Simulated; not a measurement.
# MgWSe2O (heterobilayer): band gap by G0W0 on PBEsol, part 2 of 2

Wanted: the gap of MgWSe2O (heterobilayer) with a many-body correction, and the time that it takes.

PBEsol, then G0W0 on it, plane waves, PAW. Known limits of the many-body steps: finite bands, screening cutoff and k mesh; no spin-orbit coupling in G0W0.

So far. Step 2 (Bands along the symmetry lines): Over mesh and path the gap is 1.724 eV, from k = (0.333, 0.333, 0.000) to k = (0.167, 0.167, 0.000). The least direct gap found is 1.737 eV, at k = (0.333, 0.333, 0.000). The program's warnings for this run: xc potential rough in thin density. Step 3 (One-shot GW): Over all 7 irreducible mesh points the G0W0 gap is 2.352 eV, from k = (0.333, 0.333, 0.000) to k = (0.167, 0.167, 0.000). The PBEsol gap of this run on the mesh is 1.724 eV.

### 4. Spin-orbit coupling in PBEsol

This run has two-component orbitals with spin-orbit coupling.

This step: DFT, PBEsol with spin-orbit coupling, plane waves, PAW.

input.yaml reads:

```yaml
crystal:
  lattice:
    - [3.2572298394, 0.0, 0.0]
    - [-1.6286149197, 2.8208437869, 0.0]
    - [0.0, 0.0, 35.8]
  atoms:
    - { symbol: W, position: [0.3333333333, 0.6666666667, 0.4584223047] }
    - { symbol: Se, position: [0.6666666667, 0.3333333333, 0.505050868] }
    - { symbol: Se, position: [0.6666666667, 0.3333333333, 0.4116829868] }
    - { symbol: Mg, position: [0.6666666667, 0.3333333333, 0.5875681297] }
    - { symbol: O, position: [0.3333333333, 0.6666666667, 0.5883170132] }
  periodic: [true, true, false]
kpoints:
  mp_grid: { grid: [6, 6, 1] }
  band_path:
    path:
      - [0.0, 0.0, 0.0]
      - [0.5, 0.0, 0.0]
      - [0.3333333333, 0.3333333333, 0.0]
      - [0.1666666667, 0.1666666667, 0.0]
    npoints: 1
hamiltonian:
  xc: pbesol
scf:
  occupations: { method: fixed }
  n_extra_bands: 10
magnetization:
  noncollinear: true
  spin_orbit: true
output:
  eigenvalues: true
```

Launch:

```sh
$ dft run input.yaml --threads 4 --pin off --max-ram 17510MiB --backend cpu --events-out ev --progress --plain --runs-dir out
```

Numbers of over 12 decimals in the logs are rounded to 6 here.

What it wrote:

```text
[...]
non-collinear run that drives no moment, with spin-orbit: no starting moment large enough to seed its density (crystal.atoms[].spin), no starting occupations that ask for one, no magnetisation constraint and no magnetic field, so the semilocal B_xc is pinned to zero
Crystal: 5 atoms, lattice volume = 328.935 Å³
Basis set: ecut = 420 eV, 6563 PW (Γ)
Bands: 72, of which v1, the nominal top of the filled ones, is band 62 counted from 1 (61 counted from 0)
Symmetry: 6 space group operations + 6 with time reversal
[...]
k-points: 7 of 36 (time reversal used)
Projection manifold: j_resolved (fully-relativistic pseudo-atomic orbitals)
[...]
SCF iter   1: F=—  HF=-23609.477044 eV  |F-HF|=—  |Δ(HF+E_count)|=         —  Δρ=5.15e-2  dr2=1.14e1  dr2_m=0.00e0 (ungated)  ethr=3.10e-3  |M|=0.00e0 ∫|m|=0.00e0 μB  |m|>n=0.0e0 m-floor=0.0e0 τ_xc=0.0e0  β_m=0.30  ⟨swp⟩=7.7  Hψ=2330  notcnv=0  defer=39
[...]
spin=Noncollinear: Resta preconditioning applied to the charge; magnetization (m_x, m_y, m_z) channels mix plain (no charge-response kernel on spin).
SCF iter   2: F=—  HF=-23606.543433 eV  |F-HF|=—  |Δ(HF+E_count)|=    2.93e0  Δρ=1.85e-2  dr2=1.90e0  dr2_m=0.00e0 (ungated)  ethr=3.10e-3  |M|=0.00e0 ∫|m|=0.00e0 μB  |m|>n=0.0e0 m-floor=0.0e0 τ_xc=0.0e0  β_m=0.37  ⟨swp⟩=4.3  Hψ=1107  notcnv=0  defer=36
[...]
SCF iter  11: F=-23606.011501 eV  HF=-23606.011501 eV  |F-HF|=1.46e-9  |Δ(HF+E_count)|=   6.78e-7  Δρ=2.46e-6  dr2=4.20e-8  dr2_m=0.00e0 (ungated)  ethr=1.61e-10  |M|=0.00e0 ∫|m|=0.00e0 μB  |m|>n=0.0e0 m-floor=0.0e0 τ_xc=0.0e0  ⟨swp⟩=23.4  Hψ=3695  notcnv=0
SCF 1 converged in 11 iterations: F = -23606.011501 eV  dr2 = 4.20e-8
[...]
SCF converged after 11 iterations
Magnetization: |M| = 0.0000 μB,  M = (+0.0000, +0.0000, +0.0000) μB
Absolute magnetization: 0.0000 μB (∫|m|)
  site 0: m = (+0.0000, +0.0000, +0.0000) μB, |m| = 0.0000 μB  (R = 1.04 Å)
  site 1: m = (+0.0000, +0.0000, +0.0000) μB, |m| = 0.0000 μB  (R = 1.04 Å)
  site 2: m = (+0.0000, +0.0000, +0.0000) μB, |m| = 0.0000 μB  (R = 1.04 Å)
  site 3: m = (+0.0000, +0.0000, +0.0000) μB, |m| = 0.0000 μB  (R = 0.78 Å)
  site 4: m = (+0.0000, +0.0000, +0.0000) μB, |m| = 0.0000 μB  (R = 0.78 Å)
Free energy (F): -23606.011501 eV
[...]
Internal energy: -23606.011501 eV  (E = F + TS)
E sigma→0 (E₀):  -23606.011501 eV
Fermi energy:    -4.998723 eV
[...]
--- Band table (eV; the first three rows and the last of 7) ---
  k-point 0: bands = [... 58 lower, -5.9841, -5.9841, -5.4374, -5.4374, -2.3208, -2.3208, -2.0496 (-2.0496°), -2.0496 (-2.0496°), ... 6 higher]
  k-point 1: bands = [... 58 lower, -6.0556, -6.0555, -5.6639, -5.6286, -3.0781, -3.0558, -2.5885, -2.5761, ... 6 higher]
  k-point 2: bands = [... 58 lower, -6.1497, -6.1476, -5.9681, -5.9466, -3.1039, -3.0868, -2.7655, -2.7636, ... 6 higher]
  k-point 6: bands = [... 58 lower, -5.7365, -5.7332, -5.4478, -4.9987, -3.5514, -3.5046, -2.4458, -2.4452, ... 6 higher]
  ° read free of the cell's end (the report's vacuum.weakly_bound_levels)
```

Wall time 25 s (4 threads of Arm Neoverse V1, shared host); peak memory 2 GiB.

Numbers from this step:

- gap: 1.390 eV
- valence top at: K
- conduction bottom at: k = (0.167, 0.167, 0.000)
- least direct gap: 1.447 eV
- cell height: 35.8 Å
- thickness between outer atoms: 6.323 Å
- ionisation potential (top face): 5.100 eV
- electron affinity (top face): 3.709 eV

Over mesh and listed points the gap is 1.390 eV, from k = (0.333, 0.333, 0.000) to k = (0.167, 0.167, 0.000). The least direct gap found is 1.447 eV, at k = (0.333, 0.333, 0.000). PBEsol+SOC against PBEsol: 1.390 − 1.724 = −0.334 eV, with the same mesh, set of files (read in its fully relativistic form for the spin-orbit run) and cutoff, and both edges at the same k points. The spin-orbit run sees mesh and listed points alone, so its gap is an upper bound: the coupling can move an edge off these points, the more so as this crystal has no centre of inversion, and the change over the zone, its sign included where it is small, is not known.

### 5. Side by side

Each gap is the least one over the points named; times are wall times on shared hosts, not benchmarks. A G0W0 time includes the run's own self-consistent start. Runs with listed points see these and the mesh alone, so an edge that moves elsewhere is missed. Rows marked * are further runs, not shown as steps, whose inputs differ from the G0W0 step on the same start in the columns given; solver thresholds can differ too.

| level | mesh | files, cutoff | bands summed, screening | points | gap (eV) | valence top | conduction bottom | least direct gap (eV) | time |
| --- | --- | --- | --- | --- | --- | --- | --- | --- | --- |
| PBEsol | 6×6×1 | soft_2 PAW, 420 eV | - | mesh and path | 1.724 | (0.333, 0.333, 0.000) | (0.167, 0.167, 0.000) | 1.737 | 7 s |
| PBEsol+SOC | 6×6×1 | soft_2 PAW, 420 eV | - | mesh and listed points | 1.390 | (0.333, 0.333, 0.000) | (0.167, 0.167, 0.000) | 1.447 | 25 s |
| G0W0@PBEsol* | 6×6×1 | soft_2 PAW, 420 eV | 227, 41 eV | all 7 irreducible mesh points | 2.321 | (0.333, 0.333, 0.000) | (0.167, 0.167, 0.000) | 2.512 | 69 s |
| G0W0@PBEsol | 6×6×1 | soft_2 PAW, 420 eV | 516, 75 eV | all 7 irreducible mesh points | 2.352 | (0.333, 0.333, 0.000) | (0.167, 0.167, 0.000) | 2.489 | 6.2 min |

### 6. Outcome

```
PBEsol gap over mesh and path                      : 1.724 eV, from k = (0.333, 0.333, 0.000) to k = (0.167, 0.167, 0.000)
G0W0@PBEsol gap over all 7 irreducible mesh points : 2.352 eV, from k = (0.333, 0.333, 0.000) to k = (0.167, 0.167, 0.000)
PBEsol+SOC gap over mesh and listed points         : 1.390 eV
GW settings                                        : 6×6×1 mesh, 485 empty bands, screening to 75 eV
known limits                                       : finite bands, screening cutoff and k mesh; no spin-orbit coupling in G0W0
```

In words: Over all 7 irreducible mesh points the G0W0 gap is 2.352 eV, from k = (0.333, 0.333, 0.000) to k = (0.167, 0.167, 0.000). The PBEsol gap of this run on the mesh is 1.724 eV. The two states that bound the G0W0 gap lie that far apart at the start, so the correction of the gap is 2.352 − 1.724 = +0.628 eV. The valence state moves by −5.328 − (−5.239) = −0.089 eV and the conduction state by −2.976 − (−3.514) = +0.538 eV, on the run's own scale; with 227 bands the edge states move by +0.214 and +0.811 eV, so the split between the edges depends on the bands and cutoff. Both edges that PBEsol shows over mesh and path lie at k points where levels were corrected. Levels at other points were not corrected, so a lower G0W0 gap elsewhere in the zone is not ruled out. From 227 bands and 41 eV to 516 bands and 75 eV the gap moves by 2.352 − 2.321 = +0.031 eV; bands and screening cutoff rise together, so their parts are not told apart. Two runs can't test a law of convergence, so the limit is not known. PBEsol+SOC against PBEsol: 1.390 − 1.724 = −0.334 eV, with the same mesh, set of files (read in its fully relativistic form for the spin-orbit run) and cutoff, and both edges at the same k points. The spin-orbit run sees mesh and listed points alone, so its gap is an upper bound: the coupling can move an edge off these points, the more so as this crystal has no centre of inversion, and the change over the zone, its sign included where it is small, is not known. What spin-orbit coupling does to the G0W0 levels was not computed, so no sum with the G0W0 gap is formed. The G0W0 runs are scalar-relativistic. No pair of G0W0 runs that differ in the mesh alone is shown (6×6×1 is a supercell whose nearest images lie 20 Å apart), so the error from the mesh is not known here. G0W0 is shown with one set of atomic data (soft_2 PAW), so the error from the files is not known here.

[Paths, hosts, dates, memory and timing lines, banners, echoed tables and standing remarks are left out of the program output.]

[Logs are printed without paths, hosts, clocks, repeated set-up lines and the standing remarks that a program may print on its own settings, such as how far it seeks lower states.]

[Runs of the session that timed out or met a known fault of the program may be left out.]

[Cells called generated may have been cut or substituted from an entry of the Crystallography Open Database or the Materials Project.]

[Hosts, paths, dates, database ids (printed as entryN), source tags and the programs' standing remarks are cut or masked in the printed files.]
